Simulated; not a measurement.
# What CaTiO3 (model cell, started as cubic perovskite with Ti in the octahedra) distorts into, part 2 of 3

Wanted: the energy along a soft mode of CaTiO3 (model cell, started as cubic perovskite with Ti in the octahedra) and the structure at the end.

DFT LDA, scalar-relativistic, plane waves, PAW; PAW set soft_1.

So far, highest frequency on the path or at a solved wavevector (cm⁻¹): step 2 (the dispersion) 918. Also lowest frequency on the path (cm⁻¹): step 2 -221.

**4. The mode frozen in, largest atomic shift 0.32 Å**

The atoms are moved along the unstable eigenvector, the largest shift by 0.32 Å, with the cell fixed.

File input.yaml:

```yaml
crystal:
  lattice:
    - [3.8043919271, 3.8043919271, 0.0]
    - [3.8043919271, 0.0, 3.8043919271]
    - [3.8043919271, 0.0, -3.8043919271]
  atoms:
    - { symbol: Ca, position: [0.0, 0.0, 0.0] }
    - { symbol: Ca, position: [0.0, 0.5, 0.5] }
    - { symbol: Ti, position: [0.5, 0.25, 0.75] }
    - { symbol: Ti, position: [0.5, 0.75, 0.25] }
    - { symbol: O, position: [0.4405229077, 0.0, 0.0] }
    - { symbol: O, position: [0.5594770923, 0.5, 0.5] }
    - { symbol: O, position: [0.0, 0.5594770923, 0.0] }
    - { symbol: O, position: [0.0, -0.0594770923, 0.5] }
    - { symbol: O, position: [0.4405229077, 0.0594770923, 0.5] }
    - { symbol: O, position: [0.5594770923, 0.4405229077, 0.0] }
kpoints:
  mp_grid: { grid: [8, 8, 8] }
hamiltonian:
  xc: lda
  pseudopotentials: { kind: paw, paw: { folder: soft_1 }, xc_functional: pbe }
scf:
  occupations: { method: gaussian, width: 0.02 }
output:
  forces: true
  stress: true
  eigenvalues: true
```

Started as:

```sh
$ dft run input.yaml --threads 4 --pin off --max-ram 16384MiB --backend cpu --events-out ev --progress --plain --runs-dir out
```

Numbers of over 12 decimals in the logs are rounded to 6 here.

What it wrote:

```text
[...]
Crystal: 10 atoms, lattice volume = 110.125 Å³
Basis set: ecut = 420 eV, 2109 PW (Γ)
Bands: 50, of which v1, the nominal top of the filled ones, is band 40 counted from 1 (39 counted from 0)
Symmetry: 12 space group operations
[...]
k-points: 65 of 512
[...]
k-point 0: bands = [... 36 lower, 8.8314, 8.8653, 8.8653, 9.0058, 11.3463, 11.3463, 11.4115, 13.4918, ... 4 higher]
  k-point 1: bands = [... 36 lower, 8.6941, 8.7909, 8.8968, 8.8968, 11.5523, 11.5542, 11.5542, 13.5386, ... 4 higher]
  k-point 2: bands = [... 36 lower, 8.3118, 8.6999, 8.7574, 8.7574, 11.8901, 11.9946, 11.9946, 13.5184, ... 4 higher]
  k-point 64: bands = [... 36 lower, 7.9006, 8.0811, 8.4099, 8.8985, 12.0039, 12.8563, 12.9678, 13.0694, ... 4 higher]
[key lines of the parts left out:]
SCF converged after 8 iterations
Free energy (F): -11795.190080 eV
Fermi energy:    10.201345 eV
P = ⅓ Tr σ = -3.4831 GPa (-34.831 kbar)
```

Elapsed: 1.9 s, on 4 threads of AMD EPYC 9R45, shared host; peak memory 0.66 GiB.

Numbers from this step:

- pressure: -3.483 GPa
- gap on the k-mesh: 2.290 eV
- energy from the undistorted cell: -55.14 meV/atom

The energy, extrapolated to zero smearing, is -55.14 meV/atom against the undistorted cell.

The run ends at a pressure of -3.48 GPa, with forces up to 0.25 eV/Å.

**5. Energy along the mode, all amplitudes (two of the runs are shown above)**

An imaginary frequency means negative curvature, so the energy should fall and then rise again as anharmonic terms take over.

Numbers from this step:

| Property | Result |
| --- | --- |
| depth at the lowest point sampled | 55.14 meV/atom |
| largest atomic shift at that point | 0.32 Å |

Energy from the parent against largest atomic shift:

| largest atomic shift (Å) | energy from the parent (meV/atom) |
| --- | --- |
| 0.000 | 0 |
| 0.040 | -1.37 |
| 0.080 | -5.38 |
| 0.140 | -15.6 |
| 0.220 | -34.1 |
| 0.320 | -55.1 |
| 0.450 | -51.6 |
| 0.600 | 57.7 |

Displacement at unit largest shift by atom:

| atom | x (Å) | y (Å) | z (Å) | size |
| --- | --- | --- | --- | --- |
| Ca1 | 0.000 | 0.000 | 0.000 | 0.000 |
| Ca2 | 0.000 | 0.000 | 0.000 | 0.000 |
| Ti3 | 0.000 | 0.000 | 0.000 | 0.000 |
| Ti4 | 0.000 | 0.000 | 0.000 | 0.000 |
| O5 | -0.707 | -0.707 | 0.000 | 1.000 |
| O6 | 0.707 | 0.707 | 0.000 | 1.000 |
| O7 | 0.707 | 0.000 | 0.707 | 1.000 |
| O8 | -0.707 | 0.000 | -0.707 | 1.000 |
| O9 | 0.000 | -0.707 | 0.707 | 1.000 |
| O10 | 0.000 | 0.707 | -0.707 | 1.000 |

The lowest of the steps tried is at 0.32 Å, 55.1 meV/atom below the parent; the bottom of the well need not coincide with a step.

**6. Relaxation from the frozen mode**

Starting from the lowest point found, all atoms and the cell are let go, so that strain and other modes of the same symmetry can join in.

input.yaml, as its differences from that of step 4:

```diff
@@ -22,3 +22,3 @@
 scf:
-  occupations: { method: gaussian, width: 0.02 }
+  occupations: { method: fixed }
 output:
@@ -27 +27,6 @@
   eigenvalues: true
+relax:
+  adjacent_minimum: "off"
+  f_tol: 0.002
+  max_steps: 120
+  cell: { stress_tol: 0.03 }
```

What it wrote:

```text
[...]
Crystal: 10 atoms, lattice volume = 110.125 Å³
Basis set: ecut = 420 eV, 2109 PW (Γ)
Bands: 50, of which v1, the nominal top of the filled ones, is band 40 counted from 1 (39 counted from 0)
Symmetry: 12 space group operations
[...]
k-points: 65 of 512
[...]
SCF iter   1: F=—  HF=-11796.307040 eV  |F-HF|=—  |Δ(HF+E_count)|=         —  Δρ=6.01e-2  dr2=3.85e0  ethr=3.10e-3  ⟨swp⟩=5.4  Hψ=10868  notcnv=0  defer=415
[...]
SCF iter   9: F=-11795.190080 eV  HF=-11795.190080 eV  |F-HF|=5.82e-11  |Δ(HF+E_count)|=   8.30e-9  Δρ=1.21e-6  dr2=1.48e-9  ethr=1.25e-10  ⟨swp⟩=15.3  Hψ=16604  notcnv=0
SCF 1 converged in 9 iterations: F = -11795.190080 eV  dr2 = 1.48e-9
[...]
relax step   1: F+E_penalty+E_count = -11795.19007969 eV  Δ(F+E_penalty+E_count) = +0.000e0 eV  max|allowed force component| = 1.774e-1 eV/Å  Δτ_max = 0.0000 Å  P = -3.483 GPa  Ω = 110.125 Å³  (9 SCF iters, dr2 threshold 1.00e-7 eV, accepted)
Crystal: 10 atoms, lattice volume = 108.039 Å³
Basis set: ecut = 420 eV, 2097 PW (Γ)
[...]
iter 1 solved again at ethr=1.58e-5 eV; its pass at ethr=3.10e-3 eV (dr2=1.26e-2 eV) is discarded
[...]
SCF iter   6: F=-11795.263997 eV  HF=-11795.263997 eV  |F-HF|=3.86e-8  |Δ(HF+E_count)|=   1.20e-7  Δρ=1.02e-5  dr2=7.18e-8  ethr=1.25e-9  ⟨swp⟩=14.8  Hψ=16417  notcnv=0
SCF 2 converged in 6 iterations: F = -11795.263997 eV  dr2 = 7.18e-8
[...]
relax step   2: F+E_penalty+E_count = -11795.26399742 eV  Δ(F+E_penalty+E_count) = -7.392e-2 eV  max|allowed force component| = 1.253e-1 eV/Å  Δτ_max = 0.0344 Å  P = -0.347 GPa  Ω = 108.039 Å³  energy of the carried Pulay correction = +6.851e-3 eV  (6 SCF iters, dr2 threshold 1.00e-6 eV, accepted)
Crystal: 10 atoms, lattice volume = 106.691 Å³
Basis set: ecut = 420 eV, 2085 PW (Γ)
[...]
SCF iter   6: F=-11795.280243 eV  HF=-11795.280243 eV  |F-HF|=1.32e-8  |Δ(HF+E_count)|=   2.38e-7  Δρ=1.48e-5  dr2=1.33e-7  ethr=1.25e-9  ⟨swp⟩=15.7  Hψ=18026  notcnv=0
SCF 3 converged in 6 iterations: F = -11795.280243 eV  dr2 = 1.33e-7
relax step   3: F+E_penalty+E_count = -11795.28024344 eV  Δ(F+E_penalty+E_count) = -1.625e-2 eV  max|allowed force component| = 1.908e-2 eV/Å  Δτ_max = 0.0409 Å  P = +2.037 GPa  Ω = 106.691 Å³  energy of the carried Pulay correction = +1.135e-2 eV  (6 SCF iters, dr2 threshold 1.00e-6 eV, accepted)
[...]
relax step   4: F+E_penalty+E_count = -11795.28804732 eV  Δ(F+E_penalty+E_count) = -7.804e-3 eV  max|allowed force component| = 2.429e-2 eV/Å  Δτ_max = 0.0101 Å  P = +0.646 GPa  Ω = 107.345 Å³  energy of the carried Pulay correction = +9.162e-3 eV  (5 SCF iters, dr2 threshold 1.00e-6 eV, accepted)
[...]
relax step   5: F+E_penalty+E_count = -11795.28820542 eV  Δ(F+E_penalty+E_count) = -1.581e-4 eV  max|allowed force component| = 2.635e-3 eV/Å  Δτ_max = 0.0062 Å  P = -0.027 GPa  Ω = 107.630 Å³  energy of the carried Pulay correction = +8.210e-3 eV  (5 SCF iters, dr2 threshold 1.00e-6 eV, accepted)
[...]
relax step   6: F+E_penalty+E_count = -11795.28823369 eV  Δ(F+E_penalty+E_count) = -2.827e-5 eV  max|allowed force component| = 2.223e-6 eV/Å  Δτ_max = 0.0007 Å  P = -0.001 GPa  Ω = 107.626 Å³  energy of the carried Pulay correction = +8.225e-3 eV  (4 SCF iters, dr2 threshold 5.63e-9 eV, accepted)
[...]
relax step   7: F+E_penalty+E_count = -11795.28097348 eV  Δ(F+E_penalty+E_count) = +7.260e-3 eV  max|allowed force component| = 2.982e-5 eV/Å  Δτ_max = 0.0000 Å  P = -0.118 GPa  Ω = 107.626 Å³  stress off target by 1.55e-1 GPa  SCF on the basis re-selected at this cell (its energy is not comparable with the rows above)  (6 SCF iters)
[...]
relax step   8: F+E_penalty+E_count = -11795.28121273 eV  Δ(F+E_penalty+E_count) = -2.392e-4 eV  max|allowed force component| = 6.443e-6 eV/Å  Δτ_max = 0.0002 Å  P = -0.003 GPa  Ω = 107.562 Å³  energy of the carried Pulay correction = +2.115e-4 eV  (4 SCF iters, dr2 threshold 5.99e-8 eV, accepted)
[...]
SCF iter   5: F=-11795.280951 eV  HF=-11795.280951 eV  |F-HF|=2.18e-11  |Δ(HF+E_count)|=  3.09e-11  Δρ=1.85e-7  dr2=3.13e-11  ethr=1.00e-12  ⟨swp⟩=14.9  Hψ=16912  notcnv=0
SCF 9 converged in 5 iterations: F = -11795.280951 eV  dr2 = 3.13e-11
relax step   9: F+E_penalty+E_count = -11795.28095109 eV  Δ(F+E_penalty+E_count) = +2.616e-4 eV  max|allowed force component| = 2.260e-5 eV/Å  Δτ_max = 0.0000 Å  P = -0.004 GPa  Ω = 107.562 Å³  stress off target by 6.26e-3 GPa  SCF on the basis re-selected at this cell (its energy is not comparable with the rows above)  (5 SCF iters)
[...]
SCF converged after 5 iterations
Free energy (F): -11795.280951 eV
[...]
Internal energy: -11795.280951 eV  (E = F + TS)
E sigma→0 (E₀):  -11795.280951 eV
Fermi energy:    9.347927 eV
[...]
--- Forces (eV/Å), atoms counted from 1 ---
  atom   1  Ca    -0.00000000     0.00000000    -0.00000000
  atom   2  Ca     0.00000000    -0.00000000     0.00000000
  atom   3  Ti    -0.00000000     0.00000000    -0.00000000
  atom   4  Ti     0.00000000     0.00000000     0.00000000
  atom   5  O      0.00002260     0.00002260    -0.00000000
  atom   6  O     -0.00002260    -0.00002260     0.00000000
  atom   7  O     -0.00002260    -0.00000000    -0.00002260
  atom   8  O      0.00002260     0.00000000     0.00002260
  atom   9  O     -0.00000000     0.00002260    -0.00002260
  atom  10  O      0.00000000    -0.00002260     0.00002260
  max |Σ_I F_I| component: 6.29e-18 eV/Å
--- Stress (GPa, compression-positive) ---
       -0.004360       0.000949       0.000949
        0.000949      -0.004360      -0.000949
        0.000949      -0.000949      -0.004360
  P = ⅓ Tr σ = -0.0044 GPa (-0.044 kbar)
--- Band table (eV; the first three rows and the last of 65) ---
  k-point 0: bands = [... 36 lower, 8.9188, 9.0533, 9.0533, 9.3479, 11.6938, 11.6938, 11.7048, 13.6941, ... 6 higher]
  k-point 1: bands = [... 36 lower, 8.8330, 9.0516, 9.0516, 9.0661, 11.8435, 11.8975, 11.8975, 13.7424, ... 6 higher]
  k-point 2: bands = [... 36 lower, 8.4598, 8.7968, 8.9398, 8.9398, 12.1764, 12.3294, 12.3294, 13.7538, ... 6 higher]
  k-point 64: bands = [... 36 lower, 8.1700, 8.3675, 8.7502, 9.1220, 12.2917, 13.0448, 13.2514, 13.2820, ... 6 higher]
--- Relaxed structure (7 steps of the walk, 7 accepted, 2 SCFs on fresh bases) ---
  F+E_penalty+E_count = -11795.28095109 eV   max|allowed force component| = 2.260e-5 eV/Å   (the final SCF, on the basis selected at the relaxed cell)
  cell:  # Å, volume = 107.5624 Å³
    - [3.789857, 3.789857, 3.469446951953614e-18]
    - [3.789857, 3.469446951953614e-18, 3.789857]
    - [3.759567, 0.030290, -3.759567]
  atoms:
    - { symbol: Ca, position: [-3.1918541949735467e-19, 3.419843780328787e-19, 1.8239166828420187e-19] }
    - { symbol: Ca, position: [-3.7608262858090935e-19, 0.500000, 0.5] }
    - { symbol: Ti, position: [0.5, 0.250000, 0.75] }
    - { symbol: Ti, position: [0.500000, 0.75, 0.250000] }
    - { symbol: O, position: [0.427338, 7.911214076593809e-19, -8.039725950941895e-19] }
    - { symbol: O, position: [0.572662, 0.500000, 0.500000] }
    - { symbol: O, position: [-8.673617379884035e-19, 0.572662, 0.0] }
    - { symbol: O, position: [4.336808689942018e-19, -0.072662, 0.500000] }
    - { symbol: O, position: [0.427338, 0.072662, 0.5] }
    - { symbol: O, position: [0.572662, 0.427338, 1.1102230246251565e-16] }
```

Elapsed: 15 s, on 4 threads; peak memory 0.69 GiB.

Relaxation path:

| step | energy less that of the first step (eV) | largest force component (eV/Å) | pressure (GPa) | volume (Å³) |
| --- | --- | --- | --- | --- |
| 1 | 0.0000 | 0.1774 | -3.48 | 110.12 |
| 2 | -0.0739 | 0.1253 | -0.35 | 108.04 |
| 3 | -0.0902 | 0.0191 | 2.04 | 106.69 |
| 4 | -0.0980 | 0.0243 | 0.65 | 107.34 |
| 5 | -0.0981 | 0.0026 | -0.03 | 107.63 |
| 6 | -0.0982 | 0.0000 | 0.00 | 107.63 |
| 7* | -0.0909 | 0.0000 | -0.12 | 107.63 |
| 8 | -0.0911 | 0.0000 | 0.00 | 107.56 |
| 9* | -0.0909 | 0.0000 | 0.00 | 107.56 |

Relaxation steps marked * repeat the geometry before them on a plane-wave basis chosen anew for their cell, so energy and pressure can jump there.

Forces are held to the 12 operations that the run works with; a distortion that breaks them can't arise in this run.

| conventional cell, symmetrised | before | after | change |
| --- | --- | --- | --- |
| a (Å) | 5.380 | 5.360 | -0.4 % |
| b (Å) | 5.380 | 5.360 | -0.4 % |
| c (Å) | 13.179 | 12.971 | -1.6 % |
| volume (Å³/atom) | 11.01 | 10.76 | -2.3 % |

The atoms that moved most (Å, as changes of fractional coordinates times the final cell):

| atom | dx | dy | dz | length |
| --- | --- | --- | --- | --- |
| O9 | 0.000 | -0.050 | 0.050 | 0.071 |
| O5 | -0.050 | -0.050 | 0.000 | 0.071 |
| O8 | -0.050 | 0.000 | -0.050 | 0.071 |
| O10 | 0.000 | 0.050 | -0.050 | 0.071 |
| O7 | 0.050 | 0.000 | 0.050 | 0.071 |
| O6 | 0.050 | 0.050 | 0.000 | 0.071 |

This step gave:

```yaml
pressure: -0.004360 GPa
gap_on_the_k_mesh: 2.346 eV
volume_per_atom: 10.76 Å³
```

The distorted start has space group R-3c; the relaxation ends in R-3c.

**7. The new phase in its own primitive cell**

The relaxed structure is symmetrised, reduced to its primitive cell and relaxed tightly, as its phonons need.

File input.yaml:

```yaml
crystal:
  lattice:
    - [2.6798335888, 1.5472026439, 4.3236866418]
    - [-2.6798335888, 1.5472026439, 4.3236866418]
    - [0.0, -3.0944052877, 4.3236866418]
  atoms:
    - { symbol: Ca, position: [0.75, 0.75, 0.75] }
    - { symbol: Ca, position: [0.25, 0.25, 0.25] }
    - { symbol: Ti, position: [0.5, 0.5, 0.5] }
    - { symbol: Ti, position: [0.0, 0.0, 0.0] }
    - { symbol: O, position: [0.1773379178, 0.75, 0.3226620822] }
    - { symbol: O, position: [0.8226620822, 0.25, 0.6773379178] }
    - { symbol: O, position: [0.3226620822, 0.1773379178, 0.75] }
    - { symbol: O, position: [0.6773379178, 0.8226620822, 0.25] }
    - { symbol: O, position: [0.25, 0.6773379178, 0.8226620822] }
    - { symbol: O, position: [0.75, 0.3226620822, 0.1773379178] }
kpoints:
  mp_grid: { grid: [6, 6, 6] }
hamiltonian:
  xc: lda
  pseudopotentials: { kind: paw, paw: { folder: soft_1 }, xc_functional: pbe }
scf:
  occupations: { method: fixed }
output:
  forces: true
  stress: true
  eigenvalues: true
relax:
  adjacent_minimum: "off"
  f_tol: 0.001
  max_steps: 60
  cell: { stress_tol: 0.01 }
```

What it wrote:

```text
[...]
Crystal: 10 atoms, lattice volume = 107.562 Å³
Basis set: ecut = 420 eV, 2085 PW (Γ)
Bands: 50, of which v1, the nominal top of the filled ones, is band 40 counted from 1 (39 counted from 0)
Symmetry: 12 space group operations
[...]
k-points: 32 of 216
[...]
- { symbol: Ti, position: [0.500000, 0.500000, 0.500000] }
    - { symbol: Ti, position: [0.0, 0.0, 0.0] }
    - { symbol: O, position: [0.1773379178, 0.75, 0.322662] }
    - { symbol: O, position: [0.822662, 0.250000, 0.6773379178] }
    - { symbol: O, position: [0.3226620822, 0.177338, 0.750000] }
    - { symbol: O, position: [0.6773379178, 0.8226620822, 0.250000] }
    - { symbol: O, position: [0.25, 0.6773379178, 0.8226620822] }
    - { symbol: O, position: [0.75, 0.3226620822, 0.177338] }
[key lines of the parts left out:]
SCF converged after 5 iterations
Free energy (F): -11795.280925 eV
Fermi energy:    9.347948 eV
P = ⅓ Tr σ = -0.0043 GPa (-0.043 kbar)
```

Elapsed: 1.9 s, on 4 threads; peak memory 0.55 GiB; 7 s of CPU time.

Little changed from the start: no atom moved by 0.005 Å and no cell edge by 0.1 %.

This step gave:

| Quantity | Value |
| --- | --- |
| pressure | -0.004302 GPa |
| direct gap on mesh | 2.346 eV |

The largest force component left is 0.011 meV/Å and the pressure is -0.004 GPa, within the tolerances set. The cell now holds 10.76 Å³/atom.

[end of part 2 of 3]

[Logs are printed without paths, hosts, clocks, repeated set-up lines and the standing remarks that a program may print on its own settings, such as how far it seeks lower states.]

[Hosts, paths, dates, database ids (printed as entryN), source tags and the programs' standing remarks are cut or masked in the printed files.]
